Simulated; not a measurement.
# Simulated STM of 1T-MnBr2, 2 layers, AB

Wanted: filled- and empty-state images of 1T-MnBr2, 2 layers, AB.

Method: plane-wave DFT, r2SCAN-D4, built-in PAW, in the first sound run; inputs show where later runs differ.

**1. The structure**

The cell holds 6 atoms: 4 Br and 2 Mn. Its edges and angles: a = 3.534 Å, b = 3.534 Å, c = 49.553 Å, α = 90.0°, β = 90.0°, γ = 120.0°. Vacuum lies along c.

**2. Relaxing the slab**

The starting cell is a guess, so the in-plane lattice and the atoms are relaxed first, with the slab cut off from its images along the normal.

Input file input.yaml:

```yaml
crystal:
  lattice:
    - [3.534353, 0.0, 0.0]
    - [-1.7671765, 3.0608394839, 0.0]
    - [0.0, 0.0, 49.5534374226]
  atoms:
    - { symbol: Br, position: [0.6666666667, 0.3333333333, 0.4066317303] }
    - { symbol: Mn, position: [0.0, 0.0, 0.4371716773], spin: 4.0 }
    - { symbol: Br, position: [0.3333333333, 0.6666666667, 0.4677116244] }
    - { symbol: Br, position: [0.0, 0.0, 0.5322883756] }
    - { symbol: Mn, position: [0.3333333333, 0.6666666667, 0.5628283227], spin: 4.0 }
    - { symbol: Br, position: [0.6666666667, 0.3333333333, 0.5933682697] }
  periodic: [true, true, false]
magnetization:
  spin_polarized: true
kpoints:
  mp_grid: { grid: [9, 9, 1] }
hamiltonian:
  xc: r2scan
  dispersion: d4
scf:
  occupations: { method: fermi_dirac, width: 0.05 }
  convergence: { dr2_threshold: 1.0e-09 }
relax:
  f_tol: 0.015
  max_steps: 90
  cell: {}
output:
  write_potential: true
  write_density: true
  volumetric_format: npy
```

On the command line:

```
$ dft run input.yaml --threads 4 --pin off --max-ram 12288MiB --backend cpu --events-out ev --progress --plain --runs-dir out
```

Numbers of over 12 decimals in the logs are rounded to 6 here.

The log of the run:

```text
Warning: relax.cell: scf.convergence.dr2_threshold = 1e-9 eV is looser than the 1.61858195762e-10 eV advised for a relaxation that steers and ends on the stress (1e-10 eV for each atom of the cell: 6, times the square of relax.cell.stress_2d_tol = 0.05 N/m over 19.3 Å (the atoms' height at the walk's start and 5 Å past either face), 2.597e-2 GPa, over a crystal's default 0.05). What an SCF threshold leaves in a stress goes as its square root, and in the free energy as the threshold itself, and one threshold admits the most on a small cell: [figures from the program's tests cut] Set scf.convergence.dr2_threshold to 1.61858195762e-10 eV or tighter. [rest of the remark cut]
Engine: dft, aarch64-unknown-linux-gnu
Pseudopotentials: kind: paw
Pseudopotential: Br, paw, valence charge 7, recommended cutoff 500 eV (meta_gga), Br.paw
Pseudopotential: Mn, paw, valence charge 15, recommended cutoff 500 eV (meta_gga), Mn.paw
Functional definition: r2SCAN
  parameter k0 = 0.174
  parameter k1 = 0.065
  parameter a1 = 4.9479
  exchange = r2scan_x(k0 = k0, k1 = k1, a1 = a1)
  correlation = r2scan_c
Crystal: 6 atoms, lattice volume = 536.073 Å³
Basis set: ecut = 500 eV, 13669 PW (Γ), exchange–correlation on 108×108×1500 points (64 copies of the dense FFT grid, shifted against one another)
Bands: 40, of which v1, the nominal top of the filled ones, is band 29 counted from 1 (28 counted from 0)
Symmetry: 12 space group operations
Space group: P-3m1 (ITA 164), of the structure as read, at distance tolerance 8.1e-5 Å
Magnetic group: BNS 164.85 (UNI 1315), of the structure as read, at distance tolerance 8.1e-5 Å
k-points: 12 of 81
Non-local potential: Br, projectors of the file, l = 0: 2, l = 1: 2, l = 2: 2
Non-local potential: Mn, projectors of the file, l = 0: 3, l = 1: 2, l = 2: 3, l = 3: 1
PAW form: soft (Blöchl's): semilocal exchange-correlation on the pseudo side does not see the compensation charge
PAW frozen core: Br, regenerated for the run's functional (the file was generated under x = pbe(κ = 0.804, μ = 0.219515), c = pbe(β = 0.066725))
PAW frozen core: Mn, regenerated for the run's functional (the file was generated under x = pbe(κ = 0.804, μ = 0.219515), c = pbe(β = 0.066725))
PAW one-centre angular grid: Br, 302 points (default); XC on 160 Gauss nodes
PAW one-centre angular grid: Mn, 590 points (default); XC on 160 Gauss nodes
Initial density: superposition of atomic densities (neutral atoms: chi_scale 0, normalization atom)
Starting moments: Σ|m| = 8 μB on 2 of 6 sites
Initial wavefunctions: pseudopotential atomic-orbital guess
Functional: x = r2scan, c = r2scan; τ floored in thin density (d = 2e-4 eV/Å³)
iter 1 solved again at ethr=1.96e-3 eV; its pass at ethr=3.10e-3 eV (dr2=1.14e0 eV) is discarded
SCF iter   1: F=—  HF=-18984.482540 eV  |F-HF|=—  |Δ(HF+E_count)|=         —  Δρ=2.71e-2 (↑2.71e-2 ↓1.56e-2)  dr2=1.13e0  dr2_τ=3.16e-2  dr2_m=2.05e0  M=10.000 μB ∫|m|=10.002 μB  β_m=1.00  ethr=1.96e-3  ⟨swp⟩=3.8  Hψ=8990  notcnv=0
Mixer restart at iter 1: flushing history
preconditioner: auto → Resta (q_TF=auto, 1.883 Å⁻¹)  ε∞=2.0  [insulator: Δε(μ)=0.628 eV  Ē_g=10.471 eV  σ=0.050 eV  W_gap=1.00  n_scr=28 (ndim 8)  ℏωp=10.4 eV  f_vac=0.735  D(μ)=0.01/eV (n_scr^D=0)  ε∞_Penn≈2.0  vacuum switching on, ρ_ref=8.0e-3 e/Å³]
spin=Collinear: Resta preconditioning applied to the charge; magnetization (m = ρ↑ − ρ↓) channel mixes plain (no charge-response kernel on spin).
SCF iter   2: F=—  HF=-18984.619108 eV  |F-HF|=—  |Δ(HF+E_count)|=   1.37e-1  Δρ=5.26e-3 (↑4.59e-3 ↓5.26e-3)  dr2=4.17e-1  dr2_τ=8.98e-3  dr2_m=4.19e-3  M=10.000 μB ∫|m|=10.002 μB  β_m=1.00  ethr=1.94e-3  ⟨swp⟩=2.9  Hψ=2331  notcnv=0  defer=84  κ⁻¹=1.0e0(r=1)
SCF iter   3: F=—  HF=-18985.603206 eV  |F-HF|=—  |Δ(HF+E_count)|=   9.84e-1  Δρ=3.24e-3 (↑3.22e-3 ↓3.24e-3)  dr2=1.85e-1  dr2_τ=1.73e-3  dr2_m=3.86e-5  M=10.000 μB ∫|m|=10.003 μB  β_m=1.00  ethr=7.19e-4  ⟨swp⟩=2.9  Hψ=1534  notcnv=0  defer=87  κ⁻¹=2.3e-2(r=2)
SCF iter   4: F=—  HF=-18986.412859 eV  |F-HF|=—  |Δ(HF+E_count)|=         —  Δρ=1.17e-3 (↑1.17e-3 ↓8.00e-4)  dr2=8.64e-3  dr2_τ=4.31e-4  dr2_m=4.91e-4  M=10.000 μB ∫|m|=10.004 μB  β_m=1.00  ethr=3.19e-4  ⟨swp⟩=3.8  Hψ=2072  notcnv=0  defer=93  κ⁻¹=2.3e-2(r=2)
SCF iter   5: F=—  HF=-18986.410008 eV  |F-HF|=—  |Δ(HF+E_count)|=   2.85e-3  Δρ=6.25e-4 (↑6.25e-4 ↓5.76e-4)  dr2=4.35e-3  dr2_τ=8.99e-5  dr2_m=1.26e-4  M=10.000 μB ∫|m|=10.003 μB  β_m=1.00  ethr=1.49e-5  ⟨swp⟩=3.1  Hψ=2280  notcnv=0  defer=93  κ⁻¹=1.1e-3(r=3)
SCF iter   6: F=—  HF=-18986.424741 eV  |F-HF|=—  |Δ(HF+E_count)|=   1.47e-2  Δρ=3.07e-4 (↑3.07e-4 ↓3.06e-4)  dr2=1.16e-3  dr2_τ=1.98e-5  dr2_m=3.48e-6  M=10.000 μB ∫|m|=10.003 μB  β_m=1.00  ethr=7.50e-6  ⟨swp⟩=2.3  Hψ=1729  notcnv=0  defer=93  κ⁻¹=4.0e-4(r=4)
SCF iter   7: F=—  HF=-18986.424766 eV  |F-HF|=—  |Δ(HF+E_count)|=   2.56e-5  Δρ=8.39e-5 (↑6.58e-5 ↓8.39e-5)  dr2=8.56e-5  dr2_τ=1.63e-6  dr2_m=3.04e-6  M=10.000 μB ∫|m|=10.003 μB  β_m=1.00  ethr=2.00e-6  ⟨swp⟩=3.2  Hψ=2036  notcnv=0  defer=93  κ⁻¹=5.7e-5(r=5)
SCF iter   8: F=—  HF=-18986.425043 eV  |F-HF|=—  |Δ(HF+E_count)|=   2.76e-4  Δρ=4.57e-5 (↑4.57e-5 ↓3.48e-5)  dr2=1.50e-5  dr2_τ=2.29e-7  dr2_m=4.71e-7  M=10.000 μB ∫|m|=10.003 μB  β_m=1.00  ethr=1.48e-7  ⟨swp⟩=2.3  Hψ=1685  notcnv=0  defer=93  κ⁻¹=2.9e-6(r=6)
SCF iter   9: F=—  HF=-18986.425224 eV  |F-HF|=—  |Δ(HF+E_count)|=   1.81e-4  Δρ=2.28e-5 (↑2.28e-5 ↓2.28e-5)  dr2=5.75e-6  dr2_τ=1.14e-7  dr2_m=2.28e-8  M=10.000 μB ∫|m|=10.003 μB  β_m=1.00  ethr=2.59e-8  ⟨swp⟩=2.0  Hψ=1650  notcnv=0  defer=93  κ⁻¹=5.1e-7(r=7)
SCF iter  10: F=—  HF=-18986.425281 eV  |F-HF|=—  |Δ(HF+E_count)|=   5.71e-5  Δρ=4.29e-6 (↑4.29e-6 ↓3.51e-6)  dr2=2.20e-7  dr2_τ=6.09e-9  dr2_m=2.70e-8  M=10.000 μB ∫|m|=10.003 μB  β_m=1.00  ethr=9.92e-9  ⟨swp⟩=2.5  Hψ=1805  notcnv=0  defer=93  κ⁻¹=8.2e-8(r=8)
SCF iter  11: F=—  HF=-18986.425282 eV  |F-HF|=—  |Δ(HF+E_count)|=   4.24e-7  Δρ=1.93e-6 (↑1.65e-6 ↓1.93e-6)  dr2=7.26e-8  dr2_τ=1.51e-9  dr2_m=3.98e-10  M=10.000 μB ∫|m|=10.003 μB  β_m=1.00  ethr=3.79e-10  ⟨swp⟩=3.0  Hψ=1946  notcnv=0  defer=93  κ⁻¹=4.5e-7(r=8)
SCF iter  12: F=—  HF=-18986.425282 eV  |F-HF|=—  |Δ(HF+E_count)|=   1.66e-7  Δρ=1.06e-6 (↑9.91e-7 ↓1.06e-6)  dr2=2.01e-8  dr2_τ=3.40e-10  dr2_m=3.26e-10  M=10.000 μB ∫|m|=10.003 μB  β_m=1.00  ethr=1.25e-10  ⟨swp⟩=2.8  Hψ=1910  notcnv=0  defer=93  κ⁻¹=1.4e-6(r=8)
[...]
SCF iter   6: F=—  HF=-18987.324342 eV  |F-HF|=—  |Δ(HF+E_count)|=   2.08e-5  Δρ=4.48e-6 (↑4.48e-6 ↓4.14e-6)  dr2=3.02e-7  dr2_τ=1.80e-8  dr2_m=7.92e-9  M=10.000 μB ∫|m|=10.005 μB  β_m=1.00  ethr=2.36e-9  ⟨swp⟩=2.5  Hψ=1720  notcnv=0  κ⁻¹=2.8e-4(r=5)
SCF iter   7: F=—  HF=-18987.324346 eV  |F-HF|=—  |Δ(HF+E_count)|=   4.00e-6  Δρ=1.50e-6 (↑1.38e-6 ↓1.50e-6)  dr2=4.97e-8  dr2_τ=1.41e-9  dr2_m=6.16e-10  M=10.000 μB ∫|m|=10.005 μB  β_m=1.00  ethr=5.21e-10  ⟨swp⟩=3.0  Hψ=1955  notcnv=0  κ⁻¹=1.3e-4(r=6)
SCF iter   8: F=—  HF=-18987.324346 eV  |F-HF|=—  |Δ(HF+E_count)|=   2.73e-7  Δρ=7.61e-7 (↑7.61e-7 ↓5.95e-7)  dr2=6.37e-9  dr2_τ=3.59e-10  dr2_m=9.87e-11  M=10.000 μB ∫|m|=10.005 μB  β_m=1.00  ethr=8.58e-11  ⟨swp⟩=2.6  Hψ=1815  notcnv=0  κ⁻¹=9.0e-5(r=7)
SCF iter   9: F=—  HF=-18987.324346 eV  |F-HF|=—  |Δ(HF+E_count)|=   3.39e-8  Δρ=4.17e-7 (↑4.17e-7 ↓2.19e-7)  dr2=1.10e-9  dr2_τ=2.54e-11  dr2_m=2.00e-10  M=10.000 μB ∫|m|=10.005 μB  β_m=1.00  ethr=1.10e-11  ⟨swp⟩=2.5  Hψ=1978  notcnv=0  κ⁻¹=1.4e-5(r=8)
SCF iter  10: F=—  HF=-18987.324346 eV  |F-HF|=—  |Δ(HF+E_count)|=  9.93e-10  Δρ=1.91e-7 (↑1.91e-7 ↓1.65e-7)  dr2=2.58e-10  dr2_τ=2.50e-11  dr2_m=7.92e-12  M=10.000 μB ∫|m|=10.005 μB  β_m=1.00  ethr=1.89e-12  ⟨swp⟩=2.9  Hψ=1914  notcnv=0  κ⁻¹=3.1e-6(r=8)
iter 11 met the thresholds in force, and the SCF goes on: an eigenvalue changes by 2.98 meV, over its tolerance of 1.01 meV (output.eigenvalues, Limitations)
SCF iter  11: F=-18987.324346 eV  HF=-18987.324346 eV  |F-HF|=3.49e-10  |Δ(HF+E_count)|=   3.20e-9  Δρ=4.40e-8 (↑3.06e-8 ↓4.40e-8)  dr2=2.40e-11  dr2_τ=1.27e-12  dr2_m=1.16e-12  M=10.000 μB ∫|m|=10.005 μB  β_m=1.00  ethr=1.00e-12  ⟨swp⟩=11.2  Hψ=6996  notcnv=0  κ⁻¹=1.9e-6(r=8)
SCF iter  12: F=-18987.324346 eV  HF=-18987.324346 eV  |F-HF|=1.09e-10  |Δ(HF+E_count)|=  4.80e-10  Δρ=2.05e-8 (↑2.05e-8 ↓1.83e-8)  dr2=6.47e-12  dr2_τ=1.78e-13  dr2_m=1.48e-13  M=10.000 μB ∫|m|=10.005 μB  ethr=1.00e-12  ⟨swp⟩=7.9  Hψ=5079  notcnv=0
SCF 6 converged in 12 iterations: F = -18987.324346 eV  dr2 = 6.47e-12
relax step   6: F+E_penalty+E_count = -18987.32434588 eV  Δ(F+E_penalty+E_count) = -1.009e-2 eV  max|allowed force component| = 1.177e-3 eV/Å  Δτ_max = 0.0000 Å  P = +0.038 N/m  Ω = 635.404 Å³  fix = [c, alpha, beta]  reactions: c +0.000 N/m  stress off target by 3.81e-2 N/m on what of the cell is left free  SCF on the basis re-selected at this cell (its energy is not comparable with the rows above)  (12 SCF iters)
basis re-selected at this cell: Δ(F+E_penalty+E_count) = -1.009e-2 eV, ΔP = +0.015 N/m vs the last step (what re-selecting the basis moved, of the pressure what is left beyond the Pulay correction that the steps carried, after the strain that the cell walked since its last selection, with what the two solves' SCF thresholds leave and, on support functions, any second-order correction that the steps lacked; it is no measure of the basis error at this ecutwfc). The dense FFT grid was sized anew with the basis: this SCF ran on 30×30×375 points, the steps before it on 27×27×375, so part of this shift can come from that change (see relax.cell in the input reference). [rest of the remark cut]
WARN: The output density's exchange-correlation potential varies sharply where the density is thin. Do not read a vacuum level from v_tot or v_xc, or from such a field of the output density. On a cell that repeats whose density bears no net charge and no dipole along the vacuum's axis use v_es (v_loc + v_h of the components); under efield.dipole_correction with no amplitude use v_es + v_field, which holds any externa [...]
an SCF from antiferromagnetic starting moments (0.00, -4.57, 0.00, 0.00, 4.57, 0.00 Bohr magnetons, atom by atom) was not made, so that it is not known whether that order lies lower: the deck asks for what bars it, or types moments that do (magnetization.spin_polarized, in the input reference, names some of the keys), or the run goes by scf.lower_state_search: light, the default, which as a rule tries one only behind [...]
SCF converged after 12 iterations
Stability not checked: this state was not tested for a lower state beside it, because the mixer in use, unlike msr1, does not test its closes by its own steps (another_mixer; see scf.mixing.algorithm and scf.lower_state_search)
an eigenvalue changed by more than its tolerance at an iteration that met the thresholds in force, so the SCF went on 1 time: the last check found none over its tolerance
Magnetization: 10.0000 μB (34.0000 up, 24.0000 down)
Absolute magnetization: 10.0033 μB (∫|ρ↑−ρ↓|, with the PAW one-centre terms)
Spin contamination: 0.0172 ħ² per cell (⟨S²⟩ above its minimum at these occupations)
Per-site moments (μB) at R_I (Å): [(0.089524, 1.108937), (4.515399, 1.108255), (0.090076, 1.108255), (0.090076, 1.108255), (4.515399, 1.108255), (0.089524, 1.108937)]
Free energy (F): -18987.324346 eV
Harris-Foulkes:  -18987.324346 eV  (|F-HF|=1.09e-10)
Internal energy: -18987.324346 eV  (E = F + TS)
E sigma→0 (E₀):  -18987.324346 eV
Fermi energy:    -5.193914 eV
--- Per-component energies (eV) ---
  E_band       = -1494.068684
  E_kinetic    = 1132.292010
  E_local      = -208962.671459  (includes V_loc(G=0)·N_el)
  E_nonlocal   = 794.524314
  E_hartree    = 103484.933450
  E_xc         = -1215.594139
  E_vxc        = -770.281663  (∫ρ·V_xc dr)
  E_paw        = -11721.075256  (= ΣΔE_a)
  E_vpaw       = -702.220151  (= ΣTr[D̂ρ^β])
  E_aug_tail   = -0.000009  (compensation charges beyond the density's cutoff)
  E_vtau       = 44.421666  (kinetic-family band-sum trace: ∫τ·v_τ [+ j·A + Jᵃ·Aᵃ] dr)
  E_ewald      = 97501.975498
  E_disp       = -0.509892  (pairwise vdW)
  E_core_change = -1.198861  (= ΣΔE_core)
  E_smearing   = -0.000000  (= −TS)
  E_closure    = -0.000000  (closes the sum)
  Σ components = -18987.324346   (vs F -18987.324346, Δ=0.00e0)
--- Forces (eV/Å), atoms counted from 1 ---
  atom   1  Br     0.00000000    -0.00000000    -0.00101140
  atom   2  Mn    -0.00000000    -0.00000000    -0.00007183
  atom   3  Br     0.00000000     0.00000000     0.00117749
  atom   4  Br    -0.00000000    -0.00000000    -0.00117749
  atom   5  Mn     0.00000000     0.00000000     0.00007183
  atom   6  Br     0.00000000     0.00000000     0.00101140
  max |Σ_I F_I| component: 9.25e-18 eV/Å
--- 2D stress c σ (N/m, compression-positive) ---
        0.038107       0.000000      -0.000000
       -0.000000       0.038107      -0.000000
       -0.000000      -0.000000       0.000000
  P = ½ c Tr σ = 0.0381 N/m
--- Band table (eV; the first three rows and the last of 24) ---
  k-point 0 ↑: bands = [... 25 lower, -7.9999, -7.8857, -7.8857, -7.8378, -7.8378, -6.5183, -6.5183, -6.4821, ... 7 higher]
  k-point 1 ↑: bands = [... 25 lower, -8.1083, -7.9987, -7.9102, -7.8584, -7.8283, -6.8271, -6.7883, -6.5774, ... 7 higher]
  k-point 2 ↑: bands = [... 25 lower, -8.3067, -8.2153, -8.0567, -8.0383, -8.0022, -7.2663, -6.9946, -6.6649, ... 7 higher]
  k-point 11 ↓: bands = [... 25 lower, -3.2109, -3.0456, -3.0363, -3.0363, -3.0336, -2.5454, -2.4661, -2.4661, ... 7 higher]
  ° read free of the cell's end (the report's vacuum.weakly_bound_levels)
--- Relaxed structure (5 steps of the walk, 5 accepted, 1 SCFs on fresh bases) ---
  F+E_penalty+E_count = -18987.32434588 eV   max|allowed force component| = 1.177e-3 eV/Å   (the final SCF, on the basis selected at the relaxed cell)
  cell:  # Å, volume = 635.4037 Å³
    - [3.847890, 0.0, 0]
    - [-1.923945, 3.332370, 0]
    - [0, 0, 49.5534374226]
  atoms:
    - { symbol: Br, position: [0.666667, 0.333333, 0.405511] }
    - { symbol: Mn, position: [0, 0, 0.436061] }
    - { symbol: Br, position: [0.333333, 0.666667, 0.466551] }
    - { symbol: Br, position: [0, 0, 0.533449] }
    - { symbol: Mn, position: [0.333333, 0.666667, 0.563939] }
    - { symbol: Br, position: [0.666667, 0.333333, 0.594489] }
```

Wall time 2.9 min (4 threads of Arm Neoverse V2, shared host); peak memory 2.8 GiB.

Relaxation path:

```csv
step,energy less that of the first step (eV),largest force component (eV/Å),volume (Å³)
1,0.0000,1.1310,536.07
2,-0.7677,0.1226,588.57
3,-0.8737,0.2308,631.95
4,-0.8883,0.0430,636.10
5,-0.8890,0.0006,635.40
6*,-0.8991,0.0012,635.40
```

Relaxation steps marked * repeat the geometry before them on a plane-wave basis chosen anew for their cell, so energy and pressure can jump there.

The run keeps the 12 symmetry operations that it works with, so distortions that break them were not tested.

```csv
cell as run,before,after,change
a (Å),3.534,3.848,+8.9 %
b (Å),3.534,3.848,+8.9 %
```

The atoms that moved most (Å, along periodic axes as changes of fractional coordinates times the final cell, across vacuum about the mean position):

```csv
atom,dx,dy,dz,length
Br3,0.000,0.000,-0.058,0.058
Br4,0.000,0.000,0.058,0.058
Br1,0.000,0.000,-0.056,0.056
Br6,0.000,0.000,0.056,0.056
Mn5,0.000,0.000,0.055,0.055
Mn2,0.000,0.000,-0.055,0.055
```

The relaxed structure:

```xyz
6
Lattice="3.8479 0.0000 0.0000 -1.9239 3.3324 0.0000 0.0000 0.0000 49.5534" Properties=species:S:1:pos:R:3
Br    1.9239    1.1108   20.0945
Mn    0.0000    0.0000   21.6083
Br    0.0000    2.2216   23.1192
Br    0.0000    0.0000   26.4342
Mn    0.0000    2.2216   27.9451
Br    1.9239    1.1108   29.4590
```

Numbers from this step:

* total moment: 10.000 μB
* site moments: 0.08952, 4.515, 0.09008, 0.09008, 4.515, 0.08952 μB
* gap on the k-mesh: 2.579 eV

Site moment by atom:

```csv
atom,site moment (μB)
Br1,0.09
Mn2,4.52
Br3,0.09
Br4,0.09
Mn5,4.52
Br6,0.09
```

The lattice constant a goes from 3.534 to 3.848 Å.

[end of part 1 of 3]

[Logs are printed without paths, hosts, clocks, repeated set-up lines and the standing remarks that a program may print on its own settings, such as how far it seeks lower states.]

[Hosts, paths, dates, database ids (printed as entryN), source tags and the programs' standing remarks are cut or masked in the printed files.]
